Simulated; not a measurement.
# SnSe2 (1T monolayer): band edges against the vacuum level, part 2 of 2

Wanted: ionisation potential and electron affinity of SnSe2 (1T monolayer) from density functionals and G0W0.

Density functionals and G0W0, plane waves, PAW, Coulomb interaction cut off across the vacuum. Known limits of the many-body steps: not at the basis limit; coarse mesh for a sheet; no spin-orbit coupling.

So far. Step 4 (HSE06, 3×3×1 mesh): The gap stands +0.67 eV against PBE. Step 5 (PBE0, 3×3×1 mesh): The gap stands +1.34 eV against PBE.

## 6. G0W0@PBE, 145 bands, 6×6×1 mesh

G0W0 replaces the xc potential by the self-energy, built once from these orbitals. Only a window of levels is corrected, while the sums run over the empty bands that the input names. This step takes PAW set soft_1 files.

This step: G0W0 on PBE, plane waves, PAW; PAW set soft_1.

File input.yaml:

```yaml
crystal:
  lattice:
    - [3.8693422625, 0.0, 0.0]
    - [-1.9346711312, 3.3509486952, 0.0]
    - [0.0, 0.0, 29.6]
  atoms:
    - { symbol: Sn, position: [0.0, 0.0, 0.5] }
    - { symbol: Se, position: [0.3333333333, 0.6666666667, 0.553855976] }
    - { symbol: Se, position: [0.6666666667, 0.3333333333, 0.446144024] }
  periodic: [true, true, false]
kpoints:
  mp_grid: { grid: [6, 6, 1] }
hamiltonian:
  xc: pbe
  pseudopotentials: { kind: paw, paw: { folder: soft_1 } }
scf:
  occupations: { method: fixed }
gw:
  n_empty_bands: 122
  ecut_chi: 27.0
  qp_bands: [v2, c2]
  qp_kpoints: band_edges
  screening: { model: contour_deformation }
```

Run with:

```console
$ dft run input.yaml --threads 4 --pin off --max-ram 17510MiB --backend cpu --events-out ev --progress --plain --runs-dir out
```

Numbers of over 12 decimals in the logs are rounded to 6 here.

The program printed:

```text
[...]
Crystal: 3 atoms, lattice volume = 383.793 Å³
Basis set: ecut = 420 eV, 7587 PW (Γ)
Bands: 28, of which v1, the nominal top of the filled ones, is band 23 counted from 1 (22 counted from 0)
Symmetry: 12 space group operations
[...]
k-points: 7 of 36
[...]
1    25     -2.2294    -7.8081    -3.2437   -11.9048  0.7643    -1.3505    -1.3764  root
[...]
6    22     -6.8238   -16.7904     2.3924   -14.2172  0.6976    -7.0061    -7.0046  root
     6    23     -6.8238   -16.7904     2.3924   -14.2172  0.6976    -7.0061    -7.0046  root
     6    24     -4.2367   -11.1257    -2.5580   -14.6799  0.7315    -3.1894    -3.2405  root
     6    25     -0.7720    -7.8992    -3.5633   -12.3727  0.7416     0.1899     0.1381  root
[key lines of the parts left out:]
SCF converged after 8 iterations
Free energy (F): -16963.472259 eV
Fermi energy:    -6.053636 eV
```

It took 27 s on 4 threads of Arm Neoverse V1, shared host; peak memory 0.97 GiB; 1.7 min of CPU time.

This step gave:

* bands summed: 145
* plane waves in the screening matrix: 127
* G0W0 gap on the mesh: 1.696 eV
* k of the valence top: 0, 0.1667, 0
* k of the conduction bottom: 0, -0.5, 0
* starting gap on the mesh: 0.7977 eV
* least direct G0W0 gap on the computed points: 2.060 eV

The gap on the mesh goes from 0.80 eV to 1.70 eV, a correction of +0.90 eV. Between the two edge states, bare exchange in place of the xc potential would open the gap by 5.09 eV, and correlation takes back 4.19 eV.

## 7. G0W0@PBE, 368 bands, 6×6×1 mesh

Another rung: the empty bands reach about as high as the screening cutoff, so the two stay in balance.

Changes to input.yaml since step 6:

```diff
@@ -18,4 +18,4 @@
 gw:
-  n_empty_bands: 122
-  ecut_chi: 27.0
+  n_empty_bands: 345
+  ecut_chi: 54.0
   qp_bands: [v2, c2]
```

The program printed:

```text
[...]
Crystal: 3 atoms, lattice volume = 383.793 Å³
Basis set: ecut = 420 eV, 7587 PW (Γ)
Bands: 28, of which v1, the nominal top of the filled ones, is band 23 counted from 1 (22 counted from 0)
Symmetry: 12 space group operations
[...]
k-points: 7 of 36
[...]
1    25     -2.2294    -7.8081    -3.5237   -11.9048  0.7620    -1.6474    -1.6565  root
[...]
6    22     -6.8238   -16.7904     2.1542   -14.2172  0.6903    -7.2549    -7.2428  root
     6    23     -6.8238   -16.7904     2.1542   -14.2172  0.6903    -7.2549    -7.2428  root
     6    24     -4.2367   -11.1257    -2.8645   -14.6799  0.7250    -3.5263    -3.5469  root
     6    25     -0.7720    -7.8992    -3.8507   -12.3727  0.7349    -0.1275    -0.1493  root
[key lines of the parts left out:]
SCF converged after 8 iterations
Free energy (F): -16963.472259 eV
Fermi energy:    -6.053636 eV
```

Elapsed: 1.8 min, on 4 threads; peak memory 2.5 GiB; 6.9 min of CPU time.

This step gave:

```
bands summed                                 : 368
plane waves in the screening matrix          : 341
G0W0 gap on the mesh                         : 1.698 eV
k of the valence top                         : 0, 0.1667, 0
k of the conduction bottom                   : 0, -0.5, 0
starting gap on the mesh                     : 0.7977 eV
least direct G0W0 gap on the computed points : 2.040 eV
```

Against the run with 6×6×1 mesh, 122 empty bands, screening to 27 eV, PAW set soft_1 files, the gap moves by +0.002 eV.

## 8. G0W0@PBE, 767 bands, 6×6×1 mesh

Changes to input.yaml since step 7:

```diff
@@ -17,5 +17,6 @@
   occupations: { method: fixed }
+  convergence: { dr2_threshold: 1.0e-10 }
 gw:
-  n_empty_bands: 345
-  ecut_chi: 54.0
+  n_empty_bands: 744
+  ecut_chi: 90.0
   qp_bands: [v2, c2]
```

The program printed:

```text
[...]
Crystal: 3 atoms, lattice volume = 383.793 Å³
Basis set: ecut = 420 eV, 7587 PW (Γ)
Bands: 28, of which v1, the nominal top of the filled ones, is band 23 counted from 1 (22 counted from 0)
Symmetry: 12 space group operations
[...]
k-points: 7 of 36
[...]
1    25     -2.2295    -7.8081    -3.6912   -11.9048  0.7610    -1.8208    -1.8240  root
[...]
6    22     -6.8238   -16.7904     1.9503   -14.2172  0.6869    -7.4692    -7.4467  root
     6    23     -6.8238   -16.7904     1.9503   -14.2172  0.6869    -7.4692    -7.4467  root
     6    24     -4.2367   -11.1257    -3.0931   -14.6799  0.7220    -3.7676    -3.7757  root
     6    25     -0.7721    -7.8993    -4.0266   -12.3728  0.7314    -0.3146    -0.3253  root
[key lines of the parts left out:]
SCF converged after 10 iterations
Free energy (F): -16963.472259 eV
Fermi energy:    -6.053717 eV
```

Run time: 9.3 min. Hardware: 4 threads; peak memory 5.9 GiB; 37 min of CPU time.

Numbers from this step:

- bands summed: 767
- plane waves in the screening matrix: 687
- G0W0 gap on the mesh: 1.735 eV
- k of the valence top: 0, 0.1667, 0
- k of the conduction bottom: 0, -0.5, 0
- starting gap on the mesh: 0.7977 eV
- least direct G0W0 gap on the computed points: 2.059 eV

Against the run with 6×6×1 mesh, 345 empty bands, screening to 54 eV, PAW set soft_1 files, the gap moves by +0.04 eV.

## 9. Edges on one scale

Energies in eV below the vacuum level of the top face. Times are wall times on 4 threads of Arm Neoverse V1, shared host, good to a factor of about two.

| level | mesh | ionisation potential | electron affinity | difference | time |
| --- | --- | --- | --- | --- | --- |
| PBE | 6×6×1 | 6.05 | 5.26 | 0.79 | 3.4 s |
| r2SCAN | 9×9×1 | 6.38 | 5.31 | 1.07 | 7 s |
| HSE06 | 3×3×1 | 6.54 | 5.08 | 1.46 | 42 s |
| PBE0 | 3×3×1 | 6.88 | 4.75 | 2.13 | 43 s |
| G0W0@PBE, 145 bands | 6×6×1 | 6.08 | 4.38 | 1.70 | 27 s |
| G0W0@PBE, 368 bands | 6×6×1 | 6.37 | 4.67 | 1.70 | 1.8 min |
| G0W0@PBE, 767 bands | 6×6×1 | 6.61 | 4.88 | 1.73 | 9.3 min |

## 10. Outcome

```json
{"PBE": "IP 6.05 eV, EA 5.26 eV", "r2SCAN": "IP 6.38 eV, EA 5.31 eV", "HSE06": "IP 6.54 eV, EA 5.08 eV", "PBE0": "IP 6.88 eV, EA 4.75 eV", "G0W0@PBE, 767 bands (short of the band limit)": "IP 6.61 eV, EA 4.88 eV", "estimated G0W0 limit": "IP 6.84 eV, EA 5.07 eV", "known limits": "not at the basis limit; coarse mesh for a sheet; no spin-orbit coupling"}
```

From 145 to 767 bands the ionisation potential grows by +0.54 eV while the gap changes by +0.04 eV. A line in one over the bands estimates limits of 6.84 eV and 5.07 eV; the pair below gives 6.56 eV for the first, so the estimate is still climbing and is likely low. Against PBE, G0W0 at that limit moves the valence edge by −0.79 eV and the conduction edge by +0.19 eV. Absolute G0W0 levels, the valence edge above all, usually converge more slowly with bands than the gap, and all values hold for this one mesh. The mesh in the plane is coarse for a sheet; gap and any exciton binding can still move on denser ones. The many-body steps are scalar-relativistic: spin-orbit coupling is not in them.

[Paths, hosts, dates, memory and timing lines, banners, echoed tables and standing remarks are left out of the program output.]

[Logs are printed without paths, hosts, clocks, repeated set-up lines and the standing remarks that a program may print on its own settings, such as how far it seeks lower states.]

[Runs of the session that timed out or met a known fault of the program may be left out.]

[Cells called generated may have been cut or substituted from an entry of the Crystallography Open Database or the Materials Project.]

[Hosts, paths, dates, database ids (printed as entryN), source tags and the programs' standing remarks are cut or masked in the printed files.]
